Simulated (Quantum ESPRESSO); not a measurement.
# AlP/GaP(110) interfaces, stepped through the in-plane cubic lattice constant, part 4 of 10

Aim: how the results for AlP/GaP(110) interfaces change with the in-plane cubic lattice constant.

Quantum ESPRESSO 7.5; plane-wave DFT, PBE, GBRV ultrasoft pseudopotentials.

So far. Step 5 (Variable-cell relaxation, 5.43 Å):  The last row is no step: it is a fresh SCF in the final cell with a new plane-wave basis, +0 meV from the row before.

The structure was built from a prototype and need not be the compound's stable phase.

## (6) SCF with pw.x, 5.43 Å

The input, m0.bulk.in:

```
&control
  prefix = 'm0.bulk'
  outdir = './out'
  pseudo_dir = './pseudo'
  calculation = 'scf'
  tprnfor = .true.
/
&system
  ibrav = 0
  nat = 4
  ntyp = 2
  ecutwfc = 40
  ecutrho = 200
  occupations = 'smearing'
  smearing = 'fd'
  degauss = 0.002
  nbnd = 28
/
&electrons
  conv_thr = 1e-09
  mixing_beta = 0.4
  electron_maxstep = 120
/
ATOMIC_SPECIES
  Ga  69.7230  ga_pbe_v1.4.uspp.F.UPF
  P   30.9738  p_pbe_v1.5.uspp.F.UPF
CELL_PARAMETERS angstrom
  5.43000000000000 0.00000000000000 0.00000000000000
  0.00000000000000 3.83958982200000 0.00000000000000
  0.00000000000000 0.00000000000000 3.92593629700000
ATOMIC_POSITIONS crystal
  Ga  -0.001553199000 0.000000000000 0.000000000000
  P   0.251553272100 0.500000000000 0.000000000000
  Ga  0.498446688500 0.500000000000 0.500000000000
  P   0.751553238400 0.000000000000 0.500000000000
K_POINTS automatic
  6 8 8 0 0 0
```

Command:

```console
OMP_NUM_THREADS=1 mpirun -n 4 pw.x -nk 4 -in m0.bulk.in > m0.bulk.out
```

The log of the run:

```text
[banner, memory and clock lines left out]
Program PWSCF v.7.5 starts
[citation notice left out]

[...]
Message from routine setup:
[...]
bravais-lattice index     =            0
     lattice parameter (alat)  =      10.2612  a.u.
     unit-cell volume          =     552.3629 (a.u.)^3
     number of atoms/cell      =            4
     number of atomic types    =            2
     number of electrons       =        48.00
     number of Kohn-Sham states=           28
     kinetic-energy cutoff     =      40.0000  Ry
     charge density cutoff     =     200.0000  Ry
     scf convergence threshold =      1.0E-09
     mixing beta               =       0.4000
     number of iterations used =            8  plain     mixing
     Exchange-correlation=  SLA  PW   PBX  PBC
                           (   1   4   3   4   0   0   0)

[...]
PseudoPot. # 1 for Ga read from file:
     ./pseudo/ga_pbe_v1.4.uspp.F.UPF
     Pseudo is Ultrasoft + core correction, Zval = 19.0
     Generated by new atomic code, or converted to UPF format
     Using radial grid of  871 points,  6 beta functions with:
                l(1) =   0
                l(2) =   0
                l(3) =   1
                l(4) =   1
                l(5) =   2
                l(6) =   2
     Q(r) pseudized with  8 coefficients,  rinner =    1.250   1.250   1.250
                                                       1.250   1.250

     PseudoPot. # 2 for P  read from file:
     ./pseudo/p_pbe_v1.5.uspp.F.UPF
     Pseudo is Ultrasoft + core correction, Zval =  5.0
     Generated by new atomic code, or converted to UPF format
     Using radial grid of  903 points,  6 beta functions with:
                l(1) =   0
                l(2) =   0
                l(3) =   1
                l(4) =   1
                l(5) =   2
                l(6) =   2
     Q(r) pseudized with  8 coefficients,  rinner =    1.300   1.300   1.300
                                                       1.300   1.300

     atomic species   valence    mass     pseudopotential
     Ga               19.00    69.72300     Ga( 1.00)
     P                 5.00    30.97380     P ( 1.00)

      4 Sym. Ops. (no inversion) found

[...]
number of k points=   100  Fermi-Dirac smearing, width (Ry)=  0.0020

     Number of k-points >= 100: set verbosity='high' to print them.

     Dense  grid:    26423 G-vectors     FFT dimensions: (  48,  36,  36)

     Smooth grid:    18897 G-vectors     FFT dimensions: (  45,  30,  30)

     Check: negative core charge=   -0.000001

     Initial potential from superposition of free atoms

     starting charge      45.9997, renormalised to      48.0000
     Starting wfcs are   32 randomized atomic wfcs

     per-process dynamical memory:    51.8 Mb

     Self-consistent Calculation

     iteration #  1     ecut=    40.00 Ry     beta= 0.40
     Davidson diagonalization with overlap
     ethr =  1.00E-02,  avg # of iterations =  3.3

     total energy              =    -856.18388852 Ry
     estimated scf accuracy    <      13.98758555 Ry

     iteration #  2     ecut=    40.00 Ry     beta= 0.40
[...]
total energy              =    -861.72223026 Ry
     estimated scf accuracy    <       1.77218637 Ry

     iteration #  3     ecut=    40.00 Ry     beta= 0.40
[...]
total energy              =    -861.77868075 Ry
     estimated scf accuracy    <       0.19543446 Ry

     iteration #  4     ecut=    40.00 Ry     beta= 0.40
[...]
total energy              =    -861.83834834 Ry
     estimated scf accuracy    <       0.01015130 Ry

     iteration #  5     ecut=    40.00 Ry     beta= 0.40
[...]
total energy              =    -861.84094866 Ry
     estimated scf accuracy    <       0.00045118 Ry

     iteration #  6     ecut=    40.00 Ry     beta= 0.40
[...]
c_bands:  1 eigenvalues not converged
     c_bands:  1 eigenvalues not converged
[...]
total energy              =    -861.84112158 Ry
     estimated scf accuracy    <       0.00038893 Ry

     iteration #  7     ecut=    40.00 Ry     beta= 0.40
[...]
total energy              =    -861.84122051 Ry
     estimated scf accuracy    <       0.00000191 Ry

     iteration #  8     ecut=    40.00 Ry     beta= 0.40
[...]
total energy              =    -861.84122164 Ry
     estimated scf accuracy    <       0.00000491 Ry

     iteration #  9     ecut=    40.00 Ry     beta= 0.40
[...]
total energy              =    -861.84122291 Ry
     estimated scf accuracy    <       0.00000002 Ry

     iteration # 10     ecut=    40.00 Ry     beta= 0.40
[...]
total energy              =    -861.84122293 Ry
     estimated scf accuracy    <       0.00000001 Ry

     iteration # 11     ecut=    40.00 Ry     beta= 0.40
[...]
End of self-consistent calculation

     Number of k-points >= 100: set verbosity='high' to print the bands.

     the Fermi energy is     8.5209 ev

!    total energy              =    -861.84122294 Ry
     estimated scf accuracy    <          2.9E-10 Ry
     smearing contrib. (-TS)   =      -0.00000000 Ry
     internal energy E=F+TS    =    -861.84122294 Ry

     The total energy is F=E-TS. E is the sum of the following terms:
     one-electron contribution =    -795.24308543 Ry
     hartree contribution      =     414.26325694 Ry
     xc contribution           =    -108.99051237 Ry
     ewald contribution        =    -371.87088209 Ry

     convergence has been achieved in  11 iterations

     Forces acting on atoms (cartesian axes, Ry/au):

     atom    1 type  1   force =    -0.00003244    0.00000000    0.00000000
     atom    2 type  2   force =     0.00003218    0.00000000    0.00000000
     atom    3 type  1   force =    -0.00003214    0.00000000    0.00000000
     atom    4 type  2   force =     0.00003239    0.00000000    0.00000000

     Total force =     0.000065     Total SCF correction =     0.000011
     SCF correction compared to forces is large: reduce conv_thr to get better values

[...]
```

Elapsed: 31 s, on 4 MPI ranks of Arm Neoverse V2, shared host; peak memory 0.41 GiB.

Numbers from this step:

```
free energy                          : -11725.9472 eV
Fermi energy                         : 8.521 eV
valence top, on the run's zero       : 7.642 eV
conduction bottom, on the run's zero : 9.085 eV
gap by band count                    : 1.443 eV
```

## (7) Electrostatic potential, 5.43 Å

The input, m0.bulk.pot.in:

```
&inputpp
  prefix = 'm0.bulk'
  outdir = './out'
  filplot = 'm0.bulk.pot.dat'
  plot_num = 11
/
```

Command:

```console
OMP_NUM_THREADS=1 mpirun -n 4 pp.x -in m0.bulk.pot.in > m0.bulk.pot.out
```

The log of the run:

```text
[banner, memory and clock lines left out]
Program POST-PROC v.7.5 starts

          URL

     ./out/m0.bulk.save/

     IMPORTANT: XC functional enforced from input :
     Exchange-correlation= PBE
                           (   1   4   3   4   0   0   0)
     Any further DFT definition will be discarded
     Please, verify this is what you really want

     Check: negative core charge=   -0.000001

     Calling punch_plot, plot_num =  11
     Writing data to file  m0.bulk.pot.dat
     Message from routine chdens:
     namelist plot not found or invalid, exiting
```

It took 0.81 s on 4 MPI ranks; peak memory 0.09 GiB; 2.9 s of CPU time.

Electrostatic potential energy of an electron; zero at the highest filled level of the SCF mesh. Table of potential energy, planar mean by z:

| z (Å) | potential energy, planar mean (eV) |
| --- | --- |
| 0.00 | -9.64 |
| 0.22 | -8.44 |
| 0.33 | -7.08 |
| 0.55 | -3.56 |
| 0.76 | -0.730 |
| 0.87 | -0.0330 |
| 1.09 | -0.0330 |
| 1.31 | -1.93 |
| 1.42 | -3.56 |
| 1.64 | -7.08 |
| 1.85 | -9.33 |
| 1.96 | -9.64 |
| 2.18 | -8.44 |
| 2.40 | -5.38 |
| 2.51 | -3.56 |
| 2.73 | -0.730 |
| 2.94 | 0.187 |
| 3.05 | -0.0330 |
| 3.27 | -1.93 |
| 3.49 | -5.38 |
| 3.60 | -7.08 |
| 3.82 | -9.33 |

(Part 4 of 10 ends here.)

[Logs are printed without paths, hosts, clocks, repeated set-up lines and the standing remarks that a program may print on its own settings, such as how far it seeks lower states.]

[Hosts, paths, dates, database ids (printed as entryN), source tags and the programs' standing remarks are cut or masked in the printed files.]

[Maps of the electrostatic potential energy from the unnamed code leave out the sawtooth potential of an applied field or a dipole correction, so their vacuum need not be flat; planar profiles and work functions include it.]
